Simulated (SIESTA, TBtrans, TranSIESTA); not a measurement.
# 5 layers of LiF(001) between Fe(100) leads: electron transport, part 2 of 4

How much does the conductance of 5 layers of LiF(001) between Fe(100) leads change when one lead's moments are turned? The current runs along the third cell vector; the first and last atoms are layers of the leads.

SIESTA 5.4.2, TranSIESTA 5.4.2 and TBtrans 5.4.2; PBE, numerical atomic orbitals (SZP), PseudoDojo norm-conserving files converted to PSML; Green functions with half-infinite leads (the session's first sound run).

So far. Step 2 (The electrode): SIESTA lists orbital radii in bohr. The longest on the lead's atoms, 6.58 bohr, is 3.48 Å, so two such orbitals overlap up to 6.96 Å; the nearest atoms of layers two apart are 10.11 Å apart. The projectors of the pseudopotentials let the Hamiltonian reach a little farther than the overlap.

### 3. Self-consistent junction, 0 V, case parallel

This step: PBE, numerical atomic orbitals (SZP), PseudoDojo norm-conserving files converted to PSML; open system by non-equilibrium Green functions (TranSIESTA 5.4.2).

Now the junction itself. A periodic cycle gives a start, then the density is found from Green functions with open boundaries, summed on a complex contour that starts below the deepest valence shell.

Contents of DEV.fdf:

```
SystemLabel DEV
NumberOfAtoms 27
NumberOfSpecies 3
%block ChemicalSpeciesLabel
  1 26 Fe
  2 9 F
  3 3 Li
%endblock ChemicalSpeciesLabel
LatticeConstant 1.0 Ang
%block LatticeVectors
  2.830000 0.000000 0.000000
  0.000000 2.830000 0.000000
  0.000000 0.000000 35.160000
%endblock LatticeVectors
AtomicCoordinatesFormat Ang
%block AtomicCoordinatesAndAtomicSpecies
  0.000000 0.000000 0.707500 1
  1.415000 1.415000 2.122500 1
  0.000000 0.000000 3.537500 1
  1.415000 1.415000 4.952500 1
  0.000000 0.000000 6.367500 1
  1.415000 1.415000 7.782500 1
  0.000000 0.000000 9.197500 1
  1.415000 1.415000 10.612500 1
  1.415000 1.415000 12.812500 2
  0.000000 0.000000 12.812500 3
  0.000000 0.000000 14.842500 2
  1.415000 1.415000 14.842500 3
  1.415000 1.415000 16.872500 2
  0.000000 0.000000 16.872500 3
  0.000000 0.000000 18.902500 2
  1.415000 1.415000 18.902500 3
  1.415000 1.415000 20.932500 2
  0.000000 0.000000 20.932500 3
  1.415000 1.415000 23.132500 1
  0.000000 0.000000 24.547500 1
  1.415000 1.415000 25.962500 1
  0.000000 0.000000 27.377500 1
  1.415000 1.415000 28.792500 1
  0.000000 0.000000 30.207500 1
  1.415000 1.415000 31.622500 1
  0.000000 0.000000 33.037500 1
  1.415000 1.415000 34.452500 1
%endblock AtomicCoordinatesAndAtomicSpecies
%block DM.InitSpin
  1 2.50
  2 2.50
  3 2.50
  4 2.50
  5 2.50
  6 2.50
  7 2.50
  8 2.50
  19 2.50
  20 2.50
  21 2.50
  22 2.50
  23 2.50
  24 2.50
  25 2.50
  26 2.50
  27 2.50
%endblock DM.InitSpin
XC.Functional GGA
XC.Authors PBE
PAO.BasisSize SZP
PAO.EnergyShift 0.01 Ry
PAO.SplitNorm 0.15
Mesh.Cutoff 300 Ry
ElectronicTemperature 300 K
Spin polarized
MaxSCFIterations 200
SCF.MustConverge true
SCF.DM.Tolerance 0.002
SCF.H.Tolerance 0.03 eV
TS.SCF.DM.Tolerance 0.0001
TS.SCF.H.Tolerance 2.205e-04 Ry
SCF.Mixer.Method Pulay
SCF.Mixer.Weight 0.05
SCF.Mixer.History 10
WriteMullikenPop 1
PAO.Polarization.NonPerturbative true
%block kgrid.MonkhorstPack
  10 0 0 0.0
  0 10 0 0.0
  0 0 2 0.0
%endblock kgrid.MonkhorstPack
%block TS.Elecs
  Left
  Right
%endblock TS.Elecs
%block TS.Elec.Left
  HS ELEC.TSHS
  DM-init bulk
  chemical-potential Left
  semi-inf-direction -A3
  electrode-position 1
  bulk true
  Eta 0.0001 eV
  Out-of-core false
  tbt.Out-of-core false
%endblock TS.Elec.Left
%block TS.Elec.Right
  HS ELEC.TSHS
  DM-init bulk
  chemical-potential Right
  semi-inf-direction +A3
  electrode-position end -1
  bulk true
  Eta 0.0001 eV
  Out-of-core false
  tbt.Out-of-core false
%endblock TS.Elec.Right
%block TS.ChemPots
  Left
  Right
%endblock TS.ChemPots
%block TS.ChemPot.Left
  mu V/2
  contour.eq
    begin
      C-Left
      T-Left
    end
%endblock TS.ChemPot.Left
%block TS.Contour.C-Left
  part circle
  from -110.0 eV + V/2 to -10 kT + V/2
  points 40
  method g-legendre
%endblock TS.Contour.C-Left
%block TS.Contour.T-Left
  part tail
  from prev to inf
  points 10
  method g-fermi
%endblock TS.Contour.T-Left
%block TS.ChemPot.Right
  mu -V/2
  contour.eq
    begin
      C-Right
      T-Right
    end
%endblock TS.ChemPot.Right
%block TS.Contour.C-Right
  part circle
  from -110.0 eV - V/2 to -10 kT - V/2
  points 40
  method g-legendre
%endblock TS.Contour.C-Right
%block TS.Contour.T-Right
  part tail
  from prev to inf
  points 10
  method g-fermi
%endblock TS.Contour.T-Right
TS.Elecs.Neglect.Principal true
TS.Contours.Eq.Pole 2.5 eV
%block TS.Contours.nEq
  neq
%endblock TS.Contours.nEq
%block TS.Contour.nEq.neq
  part line
  from -|V|/2 - 5 kT to |V|/2 + 5 kT
  delta 0.02 eV
  method mid-rule
%endblock TS.Contour.nEq.neq
Diag.ParallelOverK true
SaveElectrostaticPotential true
DM.UseSaveDM true
SolutionMethod transiesta
TS.Voltage 0 eV
TS.SCF.dQ.Converge false
TS.Contours.nEq.Eta 0.005 eV
```

Started as:

```sh
> OMP_NUM_THREADS=1 mpirun -n 4 siesta DEV.fdf > parallel.scf0.out
```

Log:

```text
[set-up: chosen lines alone; mixer, timer, moment and ruler lines and repeats of a warning are left out throughout]
                           *  WELCOME TO SIESTA  *
reinit: Reading from file DEV.fdf
reinit: System Label: DEV
Semicore shell(s) with  8 electrons included in the valence for Fe
Semicore shell(s) with  2 electrons included in the valence for Li
# WARNING: This information might be incomplete!
siesta: System type = bulk
initatomlists: Number of atoms, orbitals, and projectors:     27   291   411
redata: Spin configuration                          = collinear
redata: Mesh Cutoff                                 =   300.0000 Ry
redata: Max. number of SCF Iter                     =      200
Total number of electrons:   322.000000
siesta: k-grid: Number of k-points = 116
Electrode: Left has very few k-points in the semi-infinite direction, at least 20 is recommended.
ts: Voltage                                         =    0.0000 Volts
ts: Electronic temperature                          =  300.000000 K
ts: Solution method                                 =    BTD
ts:           >> Electrodes <<
ts: >> Left
ts:   Semi-infinite direction for electrode         = negative wrt. E3
ts:   Chemical shift                                =    0.000000 eV
ts:   Electronic temperature                        =  300.000000 K
ts:   Bulk H, S in electrode region                 =    T
ts: >> Right
ts:   Semi-infinite direction for electrode         = positive wrt. E3
ts:   Chemical shift                                =    0.000000 eV
ts:   Electronic temperature                        =  300.000000 K
ts:   Bulk H, S in electrode region                 =    T
ts:            >> Residual contour <<
ts:    Number of poles                              =   16
ts:          >> Equilibrium contour <<
 Left principal cell is perfect!
 Right principal cell is perfect!
Attempting to read DM, EDM from TSDE file... Failed...
Attempting to read DM from file... Failed...
transiesta: Initialization run using siesta
InitMesh: MESH = 30 x 30 x 384 = 345600
InitMesh: Mesh cutoff (required, used) =   300.000   310.579 Ry
[...]
iscf     Eharris(eV)        E_KS(eV)     FreeEng(eV)     dDmax    Ef(eV) dHmax(eV)
   scf:    1   -62016.393041   -62228.144416   -62228.197242  0.898905 -2.211041118.510097
   scf:    2   -53779.296982   -59586.804717   -59586.855417  0.641535 -0.979795780.042943
   scf:    3   -59015.827490   -61862.495318   -61862.554986  0.664799 -2.986396309.210516
   scf:    4   -62029.967816   -62047.359846   -62047.403844  0.184475 -2.535561205.601589
   scf:    5   -61945.156627   -62189.165555   -62189.210138  0.288255 -2.539541136.768721
   scf:    6   -62241.477930   -62267.384861   -62267.420007  0.115521 -2.540194 80.813637
   scf:    7   -62298.921931   -62287.876293   -62287.916460  0.050228 -2.734148 46.136814
   scf:    8   -62294.894973   -62294.542664   -62294.588622  0.058970 -2.891738 16.754161
   scf:    9   -62224.707011   -62273.895400   -62273.950326  0.160824 -3.573887 72.450205
   scf:   10   -62306.692187   -62297.737051   -62297.789297  0.104534 -3.519485 12.764839
   scf:   11   -62293.109964   -62296.403675   -62296.457099  0.041999 -4.083676 33.442570
   scf:   12   -62262.946393   -62292.320422   -62292.356756  0.138466 -3.842404 46.886029
[... 86 further cycles ...]
ts-scf:   65   -78917.568037   -78917.570891   -78917.570891  0.000523 -4.352054  0.023375
ts-q:         D        E1        C1        E2        C2         dQ    Qup-Qdn
ts-q:   129.625    95.568     0.419    95.568     0.387 -0.117E-02  0.395E+02
ts-scf:   66   -78917.572800   -78917.571858   -78917.571858  0.000763 -4.352054  0.003740
ts-q:   129.625    95.568     0.419    95.568     0.387 -0.121E-02  0.395E+02
ts-scf:   67   -78917.570682   -78917.571265   -78917.571265  0.000090 -4.352054  0.005707
ts-q:   129.625    95.568     0.419    95.568     0.387 -0.115E-02  0.395E+02
ts-scf:   68   -78917.572475   -78917.571877   -78917.571877  0.000048 -4.352054  0.003668
ts-q:   129.625    95.568     0.419    95.568     0.387 -0.115E-02  0.395E+02
ts-scf:   69   -78917.572165   -78917.572020   -78917.572020  0.000233 -4.352054  0.005310
ts-q:   129.625    95.568     0.419    95.568     0.387 -0.118E-02  0.395E+02
ts-scf:   70   -78917.571156   -78917.571584   -78917.571584  0.000072 -4.352054  0.004440
ts-q:   129.625    95.568     0.419    95.568     0.386 -0.117E-02  0.395E+02
ts-scf:   71   -78917.569333   -78917.570459   -78917.570459  0.000157 -4.352054  0.002366
ts-q:   129.626    95.568     0.419    95.568     0.386 -0.113E-02  0.395E+02
ts-scf:   72   -78917.575637   -78917.573052   -78917.573052  0.000241 -4.352054  0.006279
ts-q:   129.627    95.568     0.420    95.568     0.385 -0.127E-02  0.395E+02
ts-scf:   73   -78917.562841   -78917.567923   -78917.567923  0.000600 -4.352054  0.005344
ts-q:   129.627    95.568     0.419    95.568     0.384 -0.125E-02  0.395E+02
ts-scf:   74   -78917.567921   -78917.567924   -78917.567924  0.000133 -4.352054  0.004051
ts-q:   129.629    95.568     0.419    95.568     0.383 -0.128E-02  0.395E+02
ts-scf:   75   -78917.566839   -78917.567373   -78917.567373  0.000643 -4.352054  0.003294
ts-q:   129.629    95.568     0.419    95.568     0.383 -0.123E-02  0.395E+02
ts-scf:   76   -78917.570386   -78917.568885   -78917.568885  0.000064 -4.352054  0.000825
SCF Convergence by DM+H criterion
max |DM_out - DM_in|         :     0.0000643897
max |H_out - H_in|      (eV) :     0.0008248497
     Q(TS) - Q(dev)          :    -0.0012298418
SCF cycle converged after 76 iterations
[...]
siesta: E_KS(eV) =           -62302.9593
[...]
Max    0.702248    constrained
[...]
Max    0.702248    constrained
[...]
transiesta: Charge distribution, target =    322.00000
Total charge                  [Q]  :    180.74175    141.25702    321.99877
Device                        [D]  :     71.52451     58.10477
Left                          [E1] :    54.21633     41.35127
Left                 / device [C1] :     0.26707      0.15190
Right                         [E2] :    54.21633     41.35127
Right                / device [C2] :     0.30218      0.08074
Other                         [O]  :      0.21532      0.21708
Excess charge                [dQ]  : -1.22984E-03
[...]
siesta: Final energy (eV):
siesta:  Band Struct. =  -11003.162290
siesta:       Kinetic =   29812.479254
siesta:       Hartree =   99553.306408
siesta:         Edftu =       0.000000
siesta:       Eso     =       0.000000
siesta:    Ext. field =       0.000000
siesta:         Exch. =   -8746.047454
siesta:         Corr. =    -500.501151
siesta:     Bulk bias =       0.000000
siesta:   Exch.-corr. =   -9246.548605
siesta:  Ion-electron = -230477.563190
siesta:       Ion-ion =   48055.366865
siesta:       Ekinion =       0.000000
siesta: D3 dispersion =       0.000000
siesta:         Total =  -62302.959270
ts:         E-dN  =       0.000000
ts:     Band Stru =   -4056.599549
ts:       Kinetic =   10878.576832
ts:      Ion-elec = -228158.270384
ts:         Total =  -78917.568885
siesta:         Fermi =      -4.352054
siesta: Atomic forces (eV/Ang):
siesta:      1    0.000000    0.000000   -0.016589
siesta:      2   -0.000000   -0.000000    0.026054
siesta:      3   -0.000000    0.000000   -0.023587
siesta:      4    0.000000    0.000000   -0.025557
siesta:      5   -0.000000    0.000000   -0.048299
siesta:      6    0.000000    0.000000    0.267224
siesta:      7   -0.000000   -0.000000    0.116013
siesta:      8   -0.000000    0.000000   -0.475452
siesta:      9   -0.000000    0.000000    0.699810
siesta:     10    0.000000   -0.000000   -0.373138
siesta:     11   -0.000000    0.000000    0.040300
siesta:     12    0.000000   -0.000000    0.080058
siesta:     13   -0.000000    0.000000   -0.003225
siesta:     14    0.000000   -0.000000    0.001132
siesta:     15   -0.000000    0.000000   -0.042751
siesta:     16    0.000000   -0.000000   -0.079260
siesta:     17   -0.000000    0.000000   -0.702248
siesta:     18    0.000000   -0.000000    0.370695
siesta:     19   -0.000000    0.000000    0.308490
siesta:     20   -0.000000    0.000000   -0.497909
siesta:     21    0.000000   -0.000000    0.232080
siesta:     22    0.000000   -0.000000    0.059302
siesta:     23    0.000000    0.000000    0.047418
siesta:     24    0.000000    0.000000    0.015488
siesta:     25   -0.000000   -0.000000    0.017916
siesta:     26   -0.000000   -0.000000   -0.024733
siesta:     27    0.000000    0.000000    0.017909
siesta: ----------------------------------------
siesta:    Tot    0.000000   -0.000000   -0.012859
[...]
WARNING: BASIS_ENTHALPY and BASIS_HARRIS_ENTHALPY files are deprecated. They will be removed in future releases.
[...]
Mulliken Atomic Populations:
Atom #   charge [q] valence [e]      Sz [e]  Species
     1     0.000000   16.000000    2.143884  Fe
     2     0.000000   16.000000    2.143884  Fe
     3     0.000027   15.999973    2.143863  Fe
     4     0.000234   15.999766    2.143408  Fe
     5    -0.004126   16.004126    2.156646  Fe
     6     0.010577   15.989423    2.190083  Fe
     7    -0.165279   16.165279    2.446344  Fe
     8     0.252466   15.747534    3.159442  Fe
     9    -0.321642    7.321642    0.027249  F
    10     0.222625    2.777375   -0.042742  Li
    11    -0.351548    7.351548    0.000553  F
    12     0.357565    2.642435    0.005559  Li
    13    -0.352997    7.352997    0.000018  F
    14     0.351978    2.648022    0.001285  Li
    15    -0.351510    7.351510    0.000547  F
    16     0.357828    2.642172    0.005544  Li
    17    -0.321456    7.321456    0.027357  F
    18     0.222955    2.777045   -0.043238  Li
    19     0.255998   15.744002    3.156224  Fe
    20    -0.132146   16.132146    2.331607  Fe
    21    -0.055057   16.055057    2.512299  Fe
    22     0.025517   15.974483    2.229861  Fe
    23    -0.000981   16.000981    2.169781  Fe
    24     0.000191   15.999809    2.143608  Fe
    25     0.000014   15.999986    2.143884  Fe
    26    -0.000000   16.000000    2.143884  Fe
    27    -0.000000   16.000000    2.143884  Fe
-------------------------------------------
 Total     0.001230               39.484720
[...]
Job completed
Job completed
```

The job ended after 52 min (4 MPI ranks of Arm Neoverse V1, shared host; peak memory 1.1 GiB).

Numbers from this step:

- orbitals: 291
- excess charge of the open region: -0.00123 e

Mulliken moment by element, in μB:

| element | atoms | mean | spread (r.m.s.) | least | largest |
| --- | --- | --- | --- | --- | --- |
| Fe | 17 | 2.32 | 0.32 | 2.14 | 3.16 |
| F | 5 | 0.01 | 0.01 | 0.00 | 0.03 |
| Li | 5 | -0.01 | 0.02 | -0.04 | 0.01 |

The atoms farthest from the mean of their element:

```csv
atom,"x, y, z (Å)",Mulliken moment (μB)
Fe8,"1.42, 1.42, 10.61",3.16
Fe19,"1.42, 1.42, 23.13",3.16
Fe21,"1.42, 1.42, 25.96",2.51
Fe1,"0.00, 0.00, 0.71",2.14
Fe4,"1.42, 1.42, 4.95",2.14
Fe24,"0.00, 0.00, 30.21",2.14
Fe3,"0.00, 0.00, 3.54",2.14
Fe2,"1.42, 1.42, 2.12",2.14
```

The open region is not held to a fixed charge; it ends 0.0012 electron under neutrality, which is small.

(Continued in part 3 of 4.)

[Logs are printed without paths, hosts, clocks, repeated set-up lines and the standing remarks that a program may print on its own settings, such as how far it seeks lower states.]

[Hosts, paths, dates, database ids (printed as entryN), source tags and the programs' standing remarks are cut or masked in the printed files.]

[The hand estimate by Mott's formula is printed only where it lies within 25 % of the full integral.]
